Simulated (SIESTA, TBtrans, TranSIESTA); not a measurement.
# Li chain with one bond drawn out by 0.3 Å: electron transport, first of a series, part 2 of 3

How does the conductance change along a series of junctions, the first being Li chain with one bond drawn out by 0.3 Å? The current runs along the third cell vector; the first and last atoms are layers of the leads.

SIESTA 5.4.2, TranSIESTA 5.4.2 and TBtrans 5.4.2; PBE, numerical atomic orbitals (DZP), PseudoDojo norm-conserving files converted to PSML; Green functions with half-infinite leads (the session's first sound run).

So far. Step 2 (Bulk run of the lead): SIESTA lists orbital radii in bohr. The longest on the lead's atoms, 8.99 bohr, is 4.76 Å, so two such orbitals overlap up to 9.51 Å; the nearest atoms of layers two apart are 11.80 Å apart. The projectors of the pseudopotentials let the Hamiltonian reach a little farther than the overlap. Step 3 (The junction at zero bias, case stretch 0.3 Å): The open region is not held to a fixed charge; it ends 5.0e-4 electron over neutrality, which is small.

**4. Transmission at zero bias, case stretch 0.3 Å**

This step: PBE, numerical atomic orbitals (DZP), PseudoDojo norm-conserving files converted to PSML; open system by non-equilibrium Green functions (TBtrans 5.4.2).

T(E) comes from the Green function of the saved Hamiltonian with both leads attached, energy by energy.

TBT.fdf

```
TS.Voltage 0 eV
%block TBT.k
  1 0 0 0.0
  0 1 0 0.0
  0 0 1 0.0
%endblock TBT.k
%block TBT.Contour.line
  from -2.0125 eV to 2.0125 eV
  delta 0.025 eV
  method mid-rule
%endblock TBT.Contour.line
TBT.T.Bulk true
TBT.DOS.Gf true
TBT.T.Eig 3
TBT.Elecs.Eta 0.0001 eV
TBT.DOS.A true
TBT.Current.Orb true
%include DEV.fdf
```

The run is started by

```sh
> OMP_NUM_THREADS=1 mpirun -n 2 tbtrans TBT.fdf > s0.tbt0.out
```

What it wrote:

```text
[set-up: chosen lines alone; mixer, timer, moment and ruler lines and repeats of a warning are left out throughout]
                           *  WELCOME TO TBtrans  *
reinit: Reading from file TBT.fdf
reinit: System Label: DEV
tbt: Number of transport k-points = 1
tbt: Electronic temperature (reference)             =  300.0000 K
tbt: No applied bias
tbt:           >> Electrodes <<
tbt: >> Left
tbt:   Chemical shift                               =    0.000000 eV
tbt:   Electronic temperature                       =  300.000000 K
tbt:   Electrode self-energy imaginary Eta          =  0.1000E-03 eV
tbt: >> Right
tbt:   Chemical shift                               =    0.000000 eV
tbt:   Electronic temperature                       =  300.000000 K
tbt:   Electrode self-energy imaginary Eta          =  0.1000E-03 eV
ts:              >> TBtrans contour <<
 Left principal cell is perfect!
 Right principal cell is perfect!
Region (4): [A]-device
  [ 4 -- 7 ]
  [ 1 -- 3 ]
  [ 4 -- 6 ]
  [ 8 -- 10 ]
  [ 5 -- 7 ]
Region (2): [TRI] device region
tbt: [memory] sum of electrode and sparse: 146.938 kB
tbt: Estimated file size of DEV.TBT.nc: 691.320 kB
[...]
Currents (ensure entire Fermi function window):
Left -> Right, V [V] / I [A]:  0.00000     V /  0.00000     A
Left -> Right, V [V] / P [W]:  0.00000     V /  0.00000     W
```

It took 1.1 s on 2 MPI ranks of Intel Xeon Platinum 8259CL at 2.50GHz (Skylake/Cascade Lake), shared host; peak memory 0.18 GiB.

This step gave:

```yaml
transmission_at_the_fermi_level: 0.9884
open_channels_of_the_lead: 0.9995
conductance: 0.9883 G₀
thermopower: -0.1731 μV/K
```

One spin; set to 0 where a lead has no channel. Transmission against energy, zero at the Fermi level:

```csv
energy (eV),transmission
-2.000,0
-1.900,0
-1.800,0
-1.700,0
-1.600,0
-1.500,0
-1.400,0
-1.300,0
-1.200,0
-1.100,0
-1.000,0
-0.900,0
-0.800,0
-0.700,0.808
-0.600,0.926
-0.500,0.955
-0.400,0.969
-0.300,0.977
-0.200,0.982
-0.100,0.986
0.000,0.988
0.100,0.990
0.200,0.992
0.300,0.994
0.400,0.995
0.500,0.996
0.600,0.998
0.700,0.999
0.800,1.000
0.900,1.000
1.000,0.999
1.100,0.997
1.200,0.992
1.300,0.981
1.400,0.952
1.500,1.66
1.525,2.20
1.600,1.84
1.700,1.90
1.800,1.92
1.900,1.93
2.000,1.94
```

Mulliken DOS an atom, one spin over height of the atomic layer and energy from the Fermi level.

log10 of the mean of each cell in states/eV; the least values stand at a floor. Values, 12 rows by 4 columns:
```
-0.1  0.0  0.0 -0.1
 0.1  0.1  0.1  0.1
-0.6 -0.5 -0.5 -0.6
-0.7 -0.5 -0.5 -0.7
-0.7 -0.5 -0.5 -0.7
-0.6 -0.5 -0.5 -0.6
-0.5 -0.4 -0.4 -0.5
-0.3 -0.1 -0.1 -0.3
-0.7 -0.6 -0.6 -0.7
-4.9 -5.2 -5.2 -4.9
-5.0 -5.5 -5.5 -5.0
-5.0 -5.5 -5.5 -5.0
```
Columns: height of the atomic layer (Å) from 10.3 to 19.5; rows upwards: energy from the Fermi level (eV) from -2 to 2.

One spin. Open channels of the lead against energy, zero at the Fermi level:

```csv
energy (eV),open channels of the lead
-0.800,9.5e-8
-0.700,0.998
-0.600,0.999
-0.500,0.999
-0.400,0.999
-0.300,0.999
-0.200,0.999
-0.100,0.999
0.000,0.999
0.100,1.000
0.200,1.000
0.300,1.000
0.400,1.000
0.500,1.000
0.600,1.000
0.700,1.000
0.800,1.000
0.900,1.000
1.000,1.000
1.100,1.000
1.200,1.000
1.300,0.999
1.400,0.999
1.500,2.99
1.600,2.00
1.700,2.00
1.800,2.00
1.900,2.00
2.000,2.00
```

The density of states, device has structure finer than the step of the table below, so its rows give means over 0.2 eV, whole bins alone (the curve runs from -2 to 2 eV). Peaks (eV: height): -0.72: 7.10, 1.50: 14.7.

One spin; device region. Density of states, device against energy, zero at the Fermi level; means over each step:

```csv
energy (eV),"density of states, device (states/eV)"
-1.0,7.8e-5
-0.8,1.24
-0.6,3.38
-0.4,1.89
-0.2,1.43
0.0,1.21
0.2,1.08
0.4,1.01
0.6,0.968
0.8,0.967
1.0,1.02
1.2,1.17
1.4,2.43
1.6,7.52
1.8,3.77
```

The eigenchannel transmission by energy, zero at the Fermi level:

```csv
energy (eV),channel 1,channel 2,channel 3
-0.800,9.0e-9,1.1e-14,0
-0.700,0.808,4.0e-14,0
-0.600,0.926,2.5e-14,0
-0.500,0.955,5.7e-14,0
-0.400,0.969,3.1e-14,0
-0.300,0.977,1.7e-14,0
-0.200,0.982,1.9e-14,0
-0.100,0.986,2.1e-14,0
0.000,0.988,2.0e-14,0
0.100,0.990,1.2e-14,0
0.200,0.992,1.8e-14,0
0.300,0.994,1.6e-14,0
0.400,0.995,1.7e-14,0
0.500,0.996,1.6e-14,0
0.600,0.998,1.4e-14,0
0.700,0.999,1.5e-14,0
0.800,1.000,2.4e-14,2.4e-14
0.900,1.000,8.7e-14,8.7e-14
1.000,0.999,3.5e-13,3.5e-13
1.100,0.997,1.6e-12,1.6e-12
1.200,0.992,1.0e-11,1.0e-11
1.300,0.981,9.5e-11,9.5e-11
1.400,0.952,2.4e-9,2.4e-9
1.500,0.811,0.425,0.425
1.600,0.918,0.918,8.3e-8
1.700,0.950,0.950,5.3e-9
1.800,0.962,0.962,1.2e-9
1.900,0.967,0.967,4.5e-10
2.000,0.970,0.970,2.1e-10
```

The conductance is 0.988 G0. At the Fermi level one eigenchannel carries it, with T = 0.99. By hand: With G0 = 2e²/h = 77.48 µS, G = 0.988 × 77.48 µS = 76.6 µS, a resistance of 13.1 kΩ.

**5. The junction at zero bias, case stretch 0.7 Å**

This step: PBE, numerical atomic orbitals (DZP), PseudoDojo norm-conserving files converted to PSML; open system by non-equilibrium Green functions (TranSIESTA 5.4.2).

Changed here: stretch 0.7 Å.

DEV.fdf

```
SystemLabel DEV
NumberOfAtoms 10
NumberOfSpecies 1
%block ChemicalSpeciesLabel
  1 3 Li
%endblock ChemicalSpeciesLabel
LatticeConstant 1.0 Ang
%block LatticeVectors
  9.000000 0.000000 0.000000
  0.000000 9.000000 0.000000
  0.000000 0.000000 30.200000
%endblock LatticeVectors
AtomicCoordinatesFormat Ang
%block AtomicCoordinatesAndAtomicSpecies
  4.500000 4.500000 1.475000 1
  4.500000 4.500000 4.425000 1
  4.500000 4.500000 7.375000 1
  4.500000 4.500000 10.325000 1
  4.500000 4.500000 13.275000 1
  4.500000 4.500000 16.925000 1
  4.500000 4.500000 19.875000 1
  4.500000 4.500000 22.825000 1
  4.500000 4.500000 25.775000 1
  4.500000 4.500000 28.725000 1
%endblock AtomicCoordinatesAndAtomicSpecies
XC.Functional GGA
XC.Authors PBE
PAO.BasisSize DZP
PAO.EnergyShift 0.01 Ry
PAO.SplitNorm 0.15
Mesh.Cutoff 300 Ry
ElectronicTemperature 300 K
Spin non-polarized
MaxSCFIterations 200
SCF.MustConverge true
SCF.DM.Tolerance 0.002
SCF.H.Tolerance 0.03 eV
TS.SCF.DM.Tolerance 0.0001
TS.SCF.H.Tolerance 2.205e-04 Ry
SCF.Mixer.Method Pulay
SCF.Mixer.Weight 0.1
SCF.Mixer.History 10
WriteMullikenPop 1
PAO.Polarization.NonPerturbative true
%block kgrid.MonkhorstPack
  1 0 0 0.0
  0 1 0 0.0
  0 0 5 0.0
%endblock kgrid.MonkhorstPack
%block TS.Elecs
  Left
  Right
%endblock TS.Elecs
%block TS.Elec.Left
  HS ELEC.TSHS
  chemical-potential Left
  semi-inf-direction -A3
  electrode-position 1
  bulk true
  Eta 0.0001 eV
  Out-of-core true
  tbt.Out-of-core false
%endblock TS.Elec.Left
%block TS.Elec.Right
  HS ELEC.TSHS
  chemical-potential Right
  semi-inf-direction +A3
  electrode-position end -1
  bulk true
  Eta 0.0001 eV
  Out-of-core true
  tbt.Out-of-core false
%endblock TS.Elec.Right
%block TS.ChemPots
  Left
  Right
%endblock TS.ChemPots
%block TS.ChemPot.Left
  mu V/2
  contour.eq
    begin
      C-Left
      T-Left
    end
%endblock TS.ChemPot.Left
%block TS.Contour.C-Left
  part circle
  from -70.0 eV + V/2 to -10 kT + V/2
  points 40
  method g-legendre
%endblock TS.Contour.C-Left
%block TS.Contour.T-Left
  part tail
  from prev to inf
  points 10
  method g-fermi
%endblock TS.Contour.T-Left
%block TS.ChemPot.Right
  mu -V/2
  contour.eq
    begin
      C-Right
      T-Right
    end
%endblock TS.ChemPot.Right
%block TS.Contour.C-Right
  part circle
  from -70.0 eV - V/2 to -10 kT - V/2
  points 40
  method g-legendre
%endblock TS.Contour.C-Right
%block TS.Contour.T-Right
  part tail
  from prev to inf
  points 10
  method g-fermi
%endblock TS.Contour.T-Right
TS.Elecs.Neglect.Principal true
TS.Contours.Eq.Pole 2.5 eV
%block TS.Contours.nEq
  neq
%endblock TS.Contours.nEq
%block TS.Contour.nEq.neq
  part line
  from -|V|/2 - 5 kT to |V|/2 + 5 kT
  delta 0.02 eV
  method mid-rule
%endblock TS.Contour.nEq.neq
SaveElectrostaticPotential true
DM.UseSaveDM true
SolutionMethod transiesta
TS.Voltage 0 eV
TS.SCF.dQ.Converge false
TS.Contours.nEq.Eta 0.005 eV
```

The run is started by

```sh
> OMP_NUM_THREADS=1 mpirun -n 2 siesta DEV.fdf > s1.scf0.out
```

What it wrote:

```text
[...]
initatomlists: Number of atoms, orbitals, and projectors:     10    60    80
siesta: k-grid: Number of k-points = 3
ts: Voltage                                         =    0.0000 Volts
Attempting to read DM, EDM from TSDE file... Failed...
Attempting to read DM from file... Failed...
InitMesh: MESH = 96 x 96 x 320 = 2949120
[...]
iscf     Eharris(eV)        E_KS(eV)     FreeEng(eV)     dDmax    Ef(eV) dHmax(eV)
[...]
ts-scf:    3    -2031.861509    -2031.765218    -2031.765218  0.002203 -3.412572  0.019252
[...]
ts-q:    11.502     8.489     0.503     8.489     0.503  0.515E-02
ts-scf:    6    -2031.746705    -2031.748086    -2031.748086  0.000056 -3.412572  0.000213
[...]
SCF Convergence by DM+H criterion
max |DM_out - DM_in|         :     0.0000557804
max |H_out - H_in|      (eV) :     0.0002133487
     Q(TS) - Q(dev)          :     0.0051465968
SCF cycle converged after 6 iterations
Total charge                  [Q]  :     30.00515
Excess charge                [dQ]  :  5.14660E-03
siesta:         Total =   -1947.170781
siesta:         Fermi =      -3.412572
dhscf: Vacuum level (max, mean) =   -0.100360   -0.127182 eV
Job completed
```

The job ended after 68 s (2 MPI ranks; peak memory 0.76 GiB).

The open region is not held to a fixed charge; it ends 0.0052 electron over neutrality, which is small.

**6. T(E) at 0 V, case stretch 0.7 Å**

This step: PBE, numerical atomic orbitals (DZP), PseudoDojo norm-conserving files converted to PSML; open system by non-equilibrium Green functions (TBtrans 5.4.2).

TBT.fdf is that of step 4.

The run is started by

```sh
> OMP_NUM_THREADS=1 mpirun -n 2 tbtrans TBT.fdf > s1.tbt0.out
```

What it wrote:

```text
[set-up: chosen lines alone; mixer, timer, moment and ruler lines and repeats of a warning are left out throughout]
                           *  WELCOME TO TBtrans  *
reinit: Reading from file TBT.fdf
reinit: System Label: DEV
tbt: Number of transport k-points = 1
tbt: Electronic temperature (reference)             =  300.0000 K
tbt: No applied bias
tbt:           >> Electrodes <<
tbt: >> Left
tbt:   Chemical shift                               =    0.000000 eV
tbt:   Electronic temperature                       =  300.000000 K
[...]
tbt:   Electronic temperature                       =  300.000000 K
tbt:   Electrode self-energy imaginary Eta          =  0.1000E-03 eV
ts:              >> TBtrans contour <<
 Left principal cell is perfect!
 Right principal cell is perfect!
Region (4): [A]-device
  [ 4 -- 7 ]
  [ 1 -- 3 ]
  [ 4 -- 5 ]
  [ 8 -- 10 ]
  [ 6 -- 7 ]
Region (3): [TRI] device region
tbt: [memory] sum of electrode and sparse: 142.812 kB
tbt: Estimated file size of DEV.TBT.nc: 671.012 kB
[...]
Currents (ensure entire Fermi function window):
Left -> Right, V [V] / I [A]:  0.00000     V /  0.00000     A
Left -> Right, V [V] / P [W]:  0.00000     V /  0.00000     W
```

Wall time 1.1 s (2 MPI ranks); peak memory 0.19 GiB.

One spin; set to 0 where a lead has no channel. Transmission against energy, zero at the Fermi level:

```
energy (eV)  transmission
     -2.000             0
     -1.900             0
     -1.800             0
     -1.700             0
     -1.600             0
     -1.500             0
     -1.400             0
     -1.300             0
     -1.200             0
     -1.100             0
     -1.000             0
     -0.900             0
     -0.800             0
     -0.700         0.457
     -0.600         0.693
     -0.500         0.787
     -0.400         0.843
     -0.300         0.879
     -0.200         0.903
     -0.100         0.920
      0.000         0.932
      0.100         0.942
      0.200         0.950
      0.300         0.958
      0.400         0.966
      0.500         0.974
      0.600         0.983
      0.700         0.990
      0.800         0.996
      0.900         1.000
      0.925         1.000
      1.000         0.998
      1.100         0.987
      1.200         0.959
      1.300         0.900
      1.400         0.771
      1.500         0.771
      1.600          1.46
      1.700          1.61
      1.800          1.67
      1.900          1.70
      2.000          1.72
```

The conductance is 0.932 G0, 5.7 % under that of the case stretch 0.3 Å. At the Fermi level one eigenchannel carries it, with T = 0.93.

**7. The junction at zero bias, case stretch 1.2 Å**

This step: PBE, numerical atomic orbitals (DZP), PseudoDojo norm-conserving files converted to PSML; open system by non-equilibrium Green functions (TranSIESTA 5.4.2).

Changed here: stretch 1.2 Å.

Edit DEV.fdf of step 5 so:

```diff
@@ -10,3 +10,3 @@
   0.000000 9.000000 0.000000
-  0.000000 0.000000 30.200000
+  0.000000 0.000000 30.700000
 %endblock LatticeVectors
@@ -19,7 +19,7 @@
   4.500000 4.500000 13.275000 1
-  4.500000 4.500000 16.925000 1
-  4.500000 4.500000 19.875000 1
-  4.500000 4.500000 22.825000 1
-  4.500000 4.500000 25.775000 1
-  4.500000 4.500000 28.725000 1
+  4.500000 4.500000 17.425000 1
+  4.500000 4.500000 20.375000 1
+  4.500000 4.500000 23.325000 1
+  4.500000 4.500000 26.275000 1
+  4.500000 4.500000 29.225000 1
 %endblock AtomicCoordinatesAndAtomicSpecies
```

The run is started by

```sh
> OMP_NUM_THREADS=1 mpirun -n 2 siesta DEV.fdf > s2.scf0.out
```

What it wrote:

```text
[...]
initatomlists: Number of atoms, orbitals, and projectors:     10    60    80
siesta: k-grid: Number of k-points = 3
ts: Voltage                                         =    0.0000 Volts
Attempting to read DM, EDM from TSDE file... Failed...
Attempting to read DM from file... Failed...
InitMesh: MESH = 96 x 96 x 320 = 2949120
[...]
iscf     Eharris(eV)        E_KS(eV)     FreeEng(eV)     dDmax    Ef(eV) dHmax(eV)
[...]
ts-scf:    4    -2031.646688    -2031.666229    -2031.666229  0.001074 -3.418573  0.006683
[...]
ts-q:    11.511     8.491     0.495     8.491     0.495  0.496E-02
ts-scf:    7    -2031.664855    -2031.664784    -2031.664784  0.000077 -3.418573  0.000515
[...]
SCF Convergence by DM+H criterion
max |DM_out - DM_in|         :     0.0000769224
max |H_out - H_in|      (eV) :     0.0005147076
     Q(TS) - Q(dev)          :     0.0049597483
SCF cycle converged after 7 iterations
Total charge                  [Q]  :     30.00496
Excess charge                [dQ]  :  4.95975E-03
siesta:         Total =   -1947.067401
siesta:         Fermi =      -3.418573
dhscf: Vacuum level (max, mean) =   -0.105137   -0.156135 eV
Job completed
```

Run time: 77 s. Hardware: 2 MPI ranks; peak memory 0.76 GiB.

The open region is not held to a fixed charge; it ends 0.0050 electron over neutrality, which is small.

**8. Transmission at zero bias, case stretch 1.2 Å**

This step: PBE, numerical atomic orbitals (DZP), PseudoDojo norm-conserving files converted to PSML; open system by non-equilibrium Green functions (TBtrans 5.4.2).

TBT.fdf is that of step 6.

The run is started by

```sh
> OMP_NUM_THREADS=1 mpirun -n 2 tbtrans TBT.fdf > s2.tbt0.out
```

What it wrote:

```text
[set-up: chosen lines alone; mixer, timer, moment and ruler lines and repeats of a warning are left out throughout]
                           *  WELCOME TO TBtrans  *
reinit: Reading from file TBT.fdf
reinit: System Label: DEV
tbt: Number of transport k-points = 1
tbt: Electronic temperature (reference)             =  300.0000 K
tbt: No applied bias
tbt:           >> Electrodes <<
tbt: >> Left
tbt:   Chemical shift                               =    0.000000 eV
tbt:   Electronic temperature                       =  300.000000 K
[...]
tbt:   Electronic temperature                       =  300.000000 K
tbt:   Electrode self-energy imaginary Eta          =  0.1000E-03 eV
ts:              >> TBtrans contour <<
 Left principal cell is perfect!
 Right principal cell is perfect!
Region (4): [A]-device
  [ 4 -- 7 ]
  [ 1 -- 3 ]
  [ 4 -- 5 ]
  [ 8 -- 10 ]
  [ 6 -- 7 ]
Region (3): [TRI] device region
tbt: [memory] sum of electrode and sparse: 142.812 kB
tbt: Estimated file size of DEV.TBT.nc: 671.012 kB
[...]
Currents (ensure entire Fermi function window):
Left -> Right, V [V] / I [A]:  0.00000     V /  0.00000     A
Left -> Right, V [V] / P [W]:  0.00000     V /  0.00000     W
```

The job ended after 1.1 s (2 MPI ranks; peak memory 0.19 GiB).

One spin; set to 0 where a lead has no channel. The transmission by energy, zero at the Fermi level:

| energy (eV) | transmission |
| --- | --- |
| -2.000 | 0 |
| -1.900 | 0 |
| -1.800 | 0 |
| -1.700 | 0 |
| -1.600 | 0 |
| -1.500 | 0 |
| -1.400 | 0 |
| -1.300 | 0 |
| -1.200 | 0 |
| -1.100 | 0 |
| -1.000 | 0 |
| -0.900 | 0 |
| -0.800 | 0 |
| -0.700 | 0.210 |
| -0.600 | 0.407 |
| -0.500 | 0.524 |
| -0.400 | 0.613 |
| -0.300 | 0.680 |
| -0.200 | 0.730 |
| -0.100 | 0.765 |
| 0.000 | 0.792 |
| 0.100 | 0.814 |
| 0.200 | 0.834 |
| 0.300 | 0.854 |
| 0.400 | 0.876 |
| 0.500 | 0.900 |
| 0.600 | 0.926 |
| 0.700 | 0.952 |
| 0.800 | 0.977 |
| 0.900 | 0.995 |
| 0.975 | 1.000 |
| 1.000 | 0.999 |
| 1.100 | 0.980 |
| 1.200 | 0.920 |
| 1.300 | 0.800 |
| 1.400 | 0.586 |
| 1.500 | 0.420 |
| 1.600 | 1.07 |
| 1.700 | 1.23 |
| 1.800 | 1.28 |
| 1.900 | 1.30 |
| 2.000 | 1.30 |

The conductance is 0.792 G0, 20 % under that of the case stretch 0.3 Å. At the Fermi level one eigenchannel carries it, with T = 0.79.

**9. Self-consistent junction, 0 V, case stretch 1.8 Å**

This step: PBE, numerical atomic orbitals (DZP), PseudoDojo norm-conserving files converted to PSML; open system by non-equilibrium Green functions (TranSIESTA 5.4.2).

Changed here: stretch 1.8 Å.

Edit DEV.fdf of step 7 so:

```diff
@@ -10,3 +10,3 @@
   0.000000 9.000000 0.000000
-  0.000000 0.000000 30.700000
+  0.000000 0.000000 31.300000
 %endblock LatticeVectors
@@ -19,7 +19,7 @@
   4.500000 4.500000 13.275000 1
-  4.500000 4.500000 17.425000 1
-  4.500000 4.500000 20.375000 1
-  4.500000 4.500000 23.325000 1
-  4.500000 4.500000 26.275000 1
-  4.500000 4.500000 29.225000 1
+  4.500000 4.500000 18.025000 1
+  4.500000 4.500000 20.975000 1
+  4.500000 4.500000 23.925000 1
+  4.500000 4.500000 26.875000 1
+  4.500000 4.500000 29.825000 1
 %endblock AtomicCoordinatesAndAtomicSpecies
```

The run is started by

```sh
> OMP_NUM_THREADS=1 mpirun -n 2 siesta DEV.fdf > s3.scf0.out
```

What it wrote:

```text
[...]
initatomlists: Number of atoms, orbitals, and projectors:     10    60    80
siesta: k-grid: Number of k-points = 3
ts: Voltage                                         =    0.0000 Volts
Attempting to read DM, EDM from TSDE file... Failed...
Attempting to read DM from file... Failed...
InitMesh: MESH = 96 x 96 x 360 = 3317760
[...]
iscf     Eharris(eV)        E_KS(eV)     FreeEng(eV)     dDmax    Ef(eV) dHmax(eV)
[...]
ts-scf:    5    -2031.601478    -2031.603058    -2031.603058  0.000733 -3.423966  0.001514
[...]
mix: Pulay -- inversion failed, > SVD [rank/size] 4 / 6
ts-q:    11.523     8.494     0.487     8.494     0.487  0.862E-02
ts-scf:    8    -2031.602604    -2031.602638    -2031.602638  0.000050 -3.423966  0.000225
[...]
SCF Convergence by DM+H criterion
max |DM_out - DM_in|         :     0.0000498215
max |H_out - H_in|      (eV) :     0.0002249437
     Q(TS) - Q(dev)          :     0.0086229286
SCF cycle converged after 8 iterations
Total charge                  [Q]  :     30.00862
Excess charge                [dQ]  :  8.62293E-03
siesta:         Total =   -1946.981591
siesta:         Fermi =      -3.423966
dhscf: Vacuum level (max, mean) =   -0.109634   -0.198626 eV
Job completed
```

It took 91 s on 2 MPI ranks; peak memory 0.81 GiB.

The open region is not held to a fixed charge; it ends 0.0086 electron over neutrality, which is small.

[end of part 2 of 3]

[Logs are printed without paths, hosts, clocks, repeated set-up lines and the standing remarks that a program may print on its own settings, such as how far it seeks lower states.]

[Hosts, paths, dates, database ids (printed as entryN), source tags and the programs' standing remarks are cut or masked in the printed files.]

[The hand estimate by Mott's formula is printed only where it lies within 25 % of the full integral.]
